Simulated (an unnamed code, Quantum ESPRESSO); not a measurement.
# Evanescent states of CsCl, caesium chloride type, lattice constant set to 3.972 Å, part 2 of 4

How good a tunnel barrier is CsCl, caesium chloride type, lattice constant set to 3.972 Å?

Quantum ESPRESSO 7.5; plane-wave DFT, LDA, GBRV ultrasoft pseudopotentials; cross-check by the unnamed code with PAW datasets.

So far. Step 2 (Self-consistent run): The run needed 7 iterations to bring the estimated error under 1e-09 Ry.

The structure was built from a prototype and need not be the compound's stable phase.

## Step 3: Complex bands with pwcond.x

Level of this step: complex band structure by pwcond; plane-wave DFT, LDA, GBRV ultrasoft pseudopotentials (Quantum ESPRESSO).

ikind = 0 solves one period of the crystal for all kz, real and complex, at each energy and k across. ewind and epsproj trim the two-dimensional plane-wave basis; nz1 sets the subslabs.

Input file cbs.in:

```
&inputcond
  outdir = './out'
  prefixl = 'scf'
  band_file = 'cbs'
  ikind = 0
  ewind = 4.0
  epsproj = 1e-05
  nz1 = 7
  energy0 = 7.44
  denergy = -0.24
/
4
  0.00000000 0.00000000 1.00000000
  0.50000000 0.00000000 1.00000000
  0.50000000 0.50000000 1.00000000
  0.25000000 0.00000000 1.00000000
40
```

Started as:

```
OMP_NUM_THREADS=1 mpirun -n 2 pwcond.x -in cbs.in > cbs.out
```

The log of the run:

```text
[banner, memory and clock lines left out]
Program PWCOND v.7.5 starts

          URL

     ./out/scf.save/

     IMPORTANT: XC functional enforced from input :
     Exchange-correlation= PZ
                           (   1   1   0   0   0   0   0)
     Any further DFT definition will be discarded
     Please, verify this is what you really want

     Check: negative core charge=   -0.000001

     negative rho (up, down):  1.487E-02 0.000E+00
     Reading collected, re-writing distributed wavefunctions

===== INPUT FILE containing the left lead =====

     GEOMETRY:

     lattice parameter (alat)  =       7.5060  a.u.
     the volume                =     422.8870 (a.u.)^3
     the cross section         =      56.3399 (a.u.)^2
     l of the unit cell        =       1.0000 (alat)
     number of atoms/cell      =            2
     number of atomic types    =            2

     crystal axes: (cart. coord. in units of alat)
               a(1) = (  1.0000  0.0000  0.0000 )
               a(2) = (  0.0000  1.0000  0.0000 )
               a(3) = (  0.0000  0.0000  1.0000 )

   Cartesian axes

     site n.     atom                  positions (alat units)
          1        Cs     tau(  1)=(  0.0000  0.0000  1.0000  )
          2        Cl     tau(  2)=(  0.5000  0.5000  0.5000  )

     nr1s                      =           32
     nr2s                      =           32
     nr3s                      =           32
     nr1sx                     =           32
     nr2sx                     =           32
     nr3sx                     =           32
     nr1                       =           36
     nr2                       =           36
     nr3                       =           36
     nr1x                      =           36
     nr2x                      =           36
     nr3x                      =           36

 _______________________________
  Radii of nonlocal spheres:

     type       ibeta     ang. mom.          radius (alat units)
       Cs         1         0                    0.3086
       Cs         2         0                    0.3086
       Cs         3         1                    0.3086
       Cs         4         1                    0.3086
       Cs         5         2                    0.3086
       Cs         6         2                    0.3086
       Cl         1         0                    0.1740
       Cl         2         0                    0.1740
       Cl         3         1                    0.1740
       Cl         4         1                    0.1740
       Cl         5         2                    0.1740
       Cl         6         2                    0.1740
----- General information -----

----- Complex band structure calculation -----

     nrx                       =           32
     nry                       =           32
     nz1                       =            7

     energy0               =         7.4E+00
     denergy               =        -2.4E-01
     nenergy               =         40
     ecut2d                =         4.0E+01
     ewind                 =         4.0E+00
     epsproj               =         1.0E-05

     number of k_|| points=    4
                       cryst. coord.
        k(    1) = (   0.0000000   0.0000000), wk =   0.2500000
        k(    2) = (   0.5000000   0.0000000), wk =   0.2500000
        k(    3) = (   0.5000000   0.5000000), wk =   0.2500000
        k(    4) = (   0.2500000   0.0000000), wk =   0.2500000
----- Information about left lead -----

     nocros                   =           18
     noins                    =           18
     norb                     =           54
     norbf                    =           54
     nrz                      =           32

      iorb      type   ibeta   ang. mom.   m       position (alat)
        1        1       1        0        1   taunew(   1)=(  0.0000  0.0000  0.0000)
        2        1       2        0        1   taunew(   2)=(  0.0000  0.0000  0.0000)
        3        1       3        1        1   taunew(   3)=(  0.0000  0.0000  0.0000)
        4        1       3        1        2   taunew(   4)=(  0.0000  0.0000  0.0000)
        5        1       3        1        3   taunew(   5)=(  0.0000  0.0000  0.0000)
        6        1       4        1        1   taunew(   6)=(  0.0000  0.0000  0.0000)
        7        1       4        1        2   taunew(   7)=(  0.0000  0.0000  0.0000)
        8        1       4        1        3   taunew(   8)=(  0.0000  0.0000  0.0000)
        9        1       5        2        1   taunew(   9)=(  0.0000  0.0000  0.0000)
       10        1       5        2        2   taunew(  10)=(  0.0000  0.0000  0.0000)
       11        1       5        2        3   taunew(  11)=(  0.0000  0.0000  0.0000)
       12        1       5        2        4   taunew(  12)=(  0.0000  0.0000  0.0000)
       13        1       5        2        5   taunew(  13)=(  0.0000  0.0000  0.0000)
       14        1       6        2        1   taunew(  14)=(  0.0000  0.0000  0.0000)
       15        1       6        2        2   taunew(  15)=(  0.0000  0.0000  0.0000)
       16        1       6        2        3   taunew(  16)=(  0.0000  0.0000  0.0000)
       17        1       6        2        4   taunew(  17)=(  0.0000  0.0000  0.0000)
       18        1       6        2        5   taunew(  18)=(  0.0000  0.0000  0.0000)
       19        2       1        0        1   taunew(  19)=(  0.5000  0.5000  0.5000)
       20        2       2        0        1   taunew(  20)=(  0.5000  0.5000  0.5000)
       21        2       3        1        1   taunew(  21)=(  0.5000  0.5000  0.5000)
       22        2       3        1        2   taunew(  22)=(  0.5000  0.5000  0.5000)
       23        2       3        1        3   taunew(  23)=(  0.5000  0.5000  0.5000)
       24        2       4        1        1   taunew(  24)=(  0.5000  0.5000  0.5000)
       25        2       4        1        2   taunew(  25)=(  0.5000  0.5000  0.5000)
       26        2       4        1        3   taunew(  26)=(  0.5000  0.5000  0.5000)
       27        2       5        2        1   taunew(  27)=(  0.5000  0.5000  0.5000)
       28        2       5        2        2   taunew(  28)=(  0.5000  0.5000  0.5000)
       29        2       5        2        3   taunew(  29)=(  0.5000  0.5000  0.5000)
       30        2       5        2        4   taunew(  30)=(  0.5000  0.5000  0.5000)
       31        2       5        2        5   taunew(  31)=(  0.5000  0.5000  0.5000)
       32        2       6        2        1   taunew(  32)=(  0.5000  0.5000  0.5000)
       33        2       6        2        2   taunew(  33)=(  0.5000  0.5000  0.5000)
       34        2       6        2        3   taunew(  34)=(  0.5000  0.5000  0.5000)
       35        2       6        2        4   taunew(  35)=(  0.5000  0.5000  0.5000)
       36        2       6        2        5   taunew(  36)=(  0.5000  0.5000  0.5000)
       37        1       1        0        1   taunew(  37)=(  0.0000  0.0000  1.0000)
       38        1       2        0        1   taunew(  38)=(  0.0000  0.0000  1.0000)
       39        1       3        1        1   taunew(  39)=(  0.0000  0.0000  1.0000)
       40        1       3        1        2   taunew(  40)=(  0.0000  0.0000  1.0000)
       41        1       3        1        3   taunew(  41)=(  0.0000  0.0000  1.0000)
       42        1       4        1        1   taunew(  42)=(  0.0000  0.0000  1.0000)
       43        1       4        1        2   taunew(  43)=(  0.0000  0.0000  1.0000)
       44        1       4        1        3   taunew(  44)=(  0.0000  0.0000  1.0000)
       45        1       5        2        1   taunew(  45)=(  0.0000  0.0000  1.0000)
       46        1       5        2        2   taunew(  46)=(  0.0000  0.0000  1.0000)
       47        1       5        2        3   taunew(  47)=(  0.0000  0.0000  1.0000)
       48        1       5        2        4   taunew(  48)=(  0.0000  0.0000  1.0000)
       49        1       5        2        5   taunew(  49)=(  0.0000  0.0000  1.0000)
       50        1       6        2        1   taunew(  50)=(  0.0000  0.0000  1.0000)
       51        1       6        2        2   taunew(  51)=(  0.0000  0.0000  1.0000)
       52        1       6        2        3   taunew(  52)=(  0.0000  0.0000  1.0000)
       53        1       6        2        4   taunew(  53)=(  0.0000  0.0000  1.0000)
       54        1       6        2        5   taunew(  54)=(  0.0000  0.0000  1.0000)
    k slab    z(k)  z(k+1)     crossing(iorb=1,norb)
    1   0.0000 0.0312 0.0312   111111111111111111000000000000000000000000000000000000
    2   0.0312 0.0625 0.0312   111111111111111111000000000000000000000000000000000000
    3   0.0625 0.0938 0.0312   111111111111111111000000000000000000000000000000000000
    4   0.0938 0.1250 0.0312   111111111111111111000000000000000000000000000000000000
    5   0.1250 0.1562 0.0312   111111111111111111000000000000000000000000000000000000
    6   0.1562 0.1875 0.0312   111111111111111111000000000000000000000000000000000000
    7   0.1875 0.2188 0.0312   111111111111111111000000000000000000000000000000000000
    8   0.2188 0.2500 0.0312   111111111111111111000000000000000000000000000000000000
    9   0.2500 0.2812 0.0312   111111111111111111000000000000000000000000000000000000
   10   0.2812 0.3125 0.0312   111111111111111111000000000000000000000000000000000000
   11   0.3125 0.3438 0.0312   000000000000000000111111111111111111000000000000000000
   12   0.3438 0.3750 0.0312   000000000000000000111111111111111111000000000000000000
   13   0.3750 0.4062 0.0312   000000000000000000111111111111111111000000000000000000
   14   0.4062 0.4375 0.0312   000000000000000000111111111111111111000000000000000000
   15   0.4375 0.4688 0.0312   000000000000000000111111111111111111000000000000000000
   16   0.4688 0.5000 0.0312   000000000000000000111111111111111111000000000000000000
   17   0.5000 0.5312 0.0312   000000000000000000111111111111111111000000000000000000
   18   0.5312 0.5625 0.0312   000000000000000000111111111111111111000000000000000000
   19   0.5625 0.5938 0.0312   000000000000000000111111111111111111000000000000000000
   20   0.5938 0.6250 0.0312   000000000000000000111111111111111111000000000000000000
   21   0.6250 0.6562 0.0312   000000000000000000111111111111111111000000000000000000
   22   0.6562 0.6875 0.0312   000000000000000000111111111111111111000000000000000000
   23   0.6875 0.7188 0.0312   000000000000000000000000000000000000111111111111111111
   24   0.7188 0.7500 0.0312   000000000000000000000000000000000000111111111111111111
   25   0.7500 0.7812 0.0312   000000000000000000000000000000000000111111111111111111
   26   0.7812 0.8125 0.0312   000000000000000000000000000000000000111111111111111111
   27   0.8125 0.8438 0.0312   000000000000000000000000000000000000111111111111111111
   28   0.8438 0.8750 0.0312   000000000000000000000000000000000000111111111111111111
   29   0.8750 0.9062 0.0312   000000000000000000000000000000000000111111111111111111
   30   0.9062 0.9375 0.0312   000000000000000000000000000000000000111111111111111111
   31   0.9375 0.9688 0.0312   000000000000000000000000000000000000111111111111111111
   32   0.9688 1.0000 0.0312   000000000000000000000000000000000000111111111111111111
 ngper, shell number =          177          27
 ngper, n2d =          177         104
---  E-Ef =    7.4400000  k =    0.0000000   0.0000000
---  ie =          1  ik =          1
 Nchannels of the left tip =            2
 Right moving states:
   k1(2pi/a)   k2(2pi/a)   E-Ef (eV)
   0.2873660   0.0000000   7.4400000
   0.3704016   0.0000000   7.4400000
 Left moving states:
   k1(2pi/a)   k2(2pi/a)   E-Ef (eV)
  -0.2873660   0.0000000   7.4400000
  -0.3704016   0.0000000   7.4400000

---  E-Ef =    7.2000000  k =    0.0000000   0.0000000
---  ie =          2  ik =          1
 Nchannels of the left tip =            2
 Right moving states:
   k1(2pi/a)   k2(2pi/a)   E-Ef (eV)
   0.2674419   0.0000000   7.2000000
   0.3370186   0.0000000   7.2000000
 Left moving states:
   k1(2pi/a)   k2(2pi/a)   E-Ef (eV)
  -0.2674418   0.0000000   7.2000000
  -0.3370186   0.0000000   7.2000000
[... further energies and points left out ...]
---  E-Ef =   -1.6800000  k =    0.2500000   0.0000000
---  ie =         39  ik =          4
 Nchannels of the left tip =            0
 Right moving states:
   k1(2pi/a)   k2(2pi/a)   E-Ef (eV)
 Left moving states:
   k1(2pi/a)   k2(2pi/a)   E-Ef (eV)

---  E-Ef =   -1.9200000  k =    0.2500000   0.0000000
---  ie =         40  ik =          4
 Nchannels of the left tip =            0
 Right moving states:
   k1(2pi/a)   k2(2pi/a)   E-Ef (eV)
 Left moving states:
   k1(2pi/a)   k2(2pi/a)   E-Ef (eV)

Note: The following floating-point exceptions are signalling: IEEE_UNDERFLOW_FLAG IEEE_DENORMAL
Note: The following floating-point exceptions are signalling: IEEE_UNDERFLOW_FLAG IEEE_DENORMAL
```

This step gave:

| Item | Value |
| --- | --- |
| peak of the smallest κ at the zone centre | 0.354 Å⁻¹ |
| energy of the peak at the zone centre | 2.4 eV |
| peak of the smallest κ at (1/2, 0) | 0.573 Å⁻¹ |
| peak of the smallest κ at (1/2, 1/2) | 0.381 Å⁻¹ |
| peak of the smallest κ at (1/4, 0) | 0.489 Å⁻¹ |

K across = (0, 0) in the cell's reciprocal vectors; values within 0.0025 1/Å of each other count once, columns are sorted by size at each energy, a dash where no further value was kept. Table of Im kz of the slowest decaying states by energy, zero at the highest filled level of the SCF mesh:

```tsv
energy (eV)	decay 1 (Å⁻¹)	decay 2 (Å⁻¹)	decay 3 (Å⁻¹)
-1.92	0.287	0.556	0.658
-1.68	0.19	0.556	0.631
-1.20	0.553	1.35	1.45
-0.96	0.493	0.55	1.32
-0.72	0.405	0.547	1.30
-0.24	0.537	1.24	1.34
0.00	0.021	0.026	0.531
0.24	0.168	0.389	0.524
0.72	0.265	0.508	0.623
0.96	0.293	0.499	0.707
1.20	0.314	0.489	0.793
1.68	0.34	0.466	0.95
1.92	0.348	0.453	0.951
2.16	0.353	0.439	0.926
2.64	0.354	0.408	0.847
2.88	0.35	0.39	0.805
3.36	0.336	0.349	0.711
3.60	0.324	0.659	0.92
3.84	0.299	0.311	0.602
4.32	0.234	0.271	0.465
4.56	0.19	0.245	0.376
4.80	0.129	0.211	0.255
5.28	0.098	0.839	1.28
5.52	0.824	1.25	1.26
5.76	0.808	1.22	1.24
6.24	0.047	0.772	1.16
6.48	0.151	0.753	1.13
6.72	0.19	0.733	1.09
7.20	0.217	0.689	1.02
7.44	0.214	0.665	0.982
```

K across = (0, 0) in the cell's reciprocal vectors. Re kz of states that move upwards against energy, zero at the highest filled level of the SCF mesh:

```tsv
energy (eV)	channel 1 (Å⁻¹)	channel 2 (Å⁻¹)	channel 3 (Å⁻¹)
-1.92	-	-	-
-1.68	-	-	-
-1.20	-0.532	-	-
-0.96	-0.436	-	-
-0.72	-0.353	-	-
-0.24	-0.473	-0.473	-0.181
0.00	-	-	-
0.24	-	-	-
0.72	-	-	-
0.96	-	-	-
1.20	-	-	-
1.68	-	-	-
1.92	-	-	-
2.16	-	-	-
2.64	-	-	-
2.88	-	-	-
3.36	-	-	-
3.60	-	-	-
3.84	-	-	-
4.32	-	-	-
4.56	-	-	-
4.80	-	-	-
5.28	0.158	0.308	-
5.52	0.101	0.218	0.426
5.76	0.177	0.268	0.525
6.24	0.278	0.356	-
6.48	0.318	0.398	-
6.72	0.356	0.441	-
7.20	0.423	0.533	-
7.44	0.455	0.586	-
```

K across = (1/2, 0) in the cell's reciprocal vectors; values within 0.0025 1/Å of each other count once, columns are sorted by size at each energy, a dash where no further value was kept. Im kz of the slowest decaying states against energy, zero at the highest filled level of the SCF mesh:

```tsv
energy (eV)	decay 1 (Å⁻¹)	decay 2 (Å⁻¹)	decay 3 (Å⁻¹)
-1.92	0.246	0.716	0.962
-1.68	0.171	0.687	0.917
-1.20	0.61	0.777	0.928
-0.96	0.555	0.684	0.894
-0.72	0.468	0.557	0.861
-0.24	0.244	0.326	0.474
0.00	0.342	0.361	0.438
0.24	0.407	0.491	0.512
0.72	0.492	0.545	0.615
0.96	0.519	0.561	0.622
1.20	0.54	0.572	0.624
1.68	0.565	0.585	0.619
1.92	0.57	0.588	0.607
2.16	0.573	0.59	0.604
2.64	0.557	0.568	0.581
2.88	0.539	0.561	0.567
3.36	0.504	0.532	0.538
3.60	0.485	0.511	0.523
3.84	0.466	0.488	0.504
4.32	0.424	0.435	0.457
4.56	0.4	0.403	0.426
4.80	0.367	0.375	0.39
5.28	0.275	0.289	0.316
5.52	0.208	0.211	0.28
5.76	0.11	0.234	0.48
6.24	0.448	0.495	0.51
6.48	0.061	0.429	0.46
6.72	0.145	0.41	0.421
7.20	0.182	0.327	0.346
7.44	0.176	0.267	0.285
```

K across = (1/2, 1/2) in the cell's reciprocal vectors; values within 0.0025 1/Å of each other count once, columns are sorted by size at each energy, a dash where no further value was kept. Im kz of the slowest decaying states against energy, zero at the highest filled level of the SCF mesh:

```tsv
energy (eV)	decay 1 (Å⁻¹)	decay 2 (Å⁻¹)	decay 3 (Å⁻¹)
-1.92	0.31	0.315	0.516
-1.68	0.216	0.52	1.66
-1.20	0.523	1.62	2.14
-0.96	0.523	1.60	2.12
-0.72	0.523	1.58	2.10
-0.24	0.221	0.519	1.54
0.00	0.146	0.31	0.516
0.24	0.221	0.37	0.512
0.72	0.302	0.454	0.501
0.96	0.326	0.485	0.495
1.20	0.345	0.488	0.511
1.68	0.368	0.471	0.553
1.92	0.375	0.462	0.569
2.16	0.379	0.451	0.584
2.64	0.381	0.428	0.608
2.88	0.378	0.415	0.618
3.36	0.366	0.385	0.635
3.60	0.357	0.368	0.641
3.84	0.346	0.35	0.647
4.32	0.307	0.315	0.656
4.56	0.282	0.296	0.66
4.80	0.254	0.272	0.664
5.28	0.181	0.209	0.672
5.52	0.127	0.162	0.678
5.76	0.086	0.689	0.792
6.24	0.691	1.51	1.64
6.48	0.663	1.49	1.61
6.72	0.632	1.46	1.58
7.20	0.557	1.41	1.52
7.44	0.461	0.554	1.39
```

K across = (1/4, 0) in the cell's reciprocal vectors; values within 0.0025 1/Å of each other count once, columns are sorted by size at each energy, a dash where no further value was kept. The Im kz of the slowest decaying states by energy, zero at the highest filled level of the SCF mesh:

```tsv
energy (eV)	decay 1 (Å⁻¹)	decay 2 (Å⁻¹)	decay 3 (Å⁻¹)
-1.92	0.474	0.561	0.78
-1.68	0.462	0.515	0.765
-1.20	0.367	0.416	0.715
-0.96	0.122	0.358	0.676
-0.72	0.233	0.3	0.617
-0.24	0.322	0.815	1.01
0.00	0.32	0.418	0.682
0.24	0.392	0.494	0.763
0.72	0.454	0.597	0.805
0.96	0.47	0.635	0.752
1.20	0.481	0.663	0.707
1.68	0.489	0.644	0.695
1.92	0.488	0.623	0.702
2.16	0.483	0.606	0.705
2.64	0.464	0.582	0.701
2.88	0.45	0.573	0.695
3.36	0.417	0.555	0.677
3.60	0.397	0.546	0.664
3.84	0.375	0.537	0.65
4.32	0.323	0.515	0.616
4.56	0.291	0.503	0.595
4.80	0.254	0.489	0.572
5.28	0.138	0.457	0.516
5.52	0.436	0.481	0.605
5.76	0.411	0.438	0.526
6.24	0.258	0.296	0.378
6.48	0.23	0.289	0.333
6.72	0.236	0.274	0.279
7.20	0.217	0.314	0.478
7.44	0.262	0.345	0.438
```

(Continued in part 3 of 4.)

[Logs are printed without paths, hosts, clocks, repeated set-up lines and the standing remarks that a program may print on its own settings, such as how far it seeks lower states.]

[Hosts, paths, dates, database ids (printed as entryN), source tags and the programs' standing remarks are cut or masked in the printed files.]

[Maps of the electrostatic potential energy from the unnamed code leave out the sawtooth potential of an applied field or a dipole correction, so their vacuum need not be flat; planar profiles and work functions include it.]
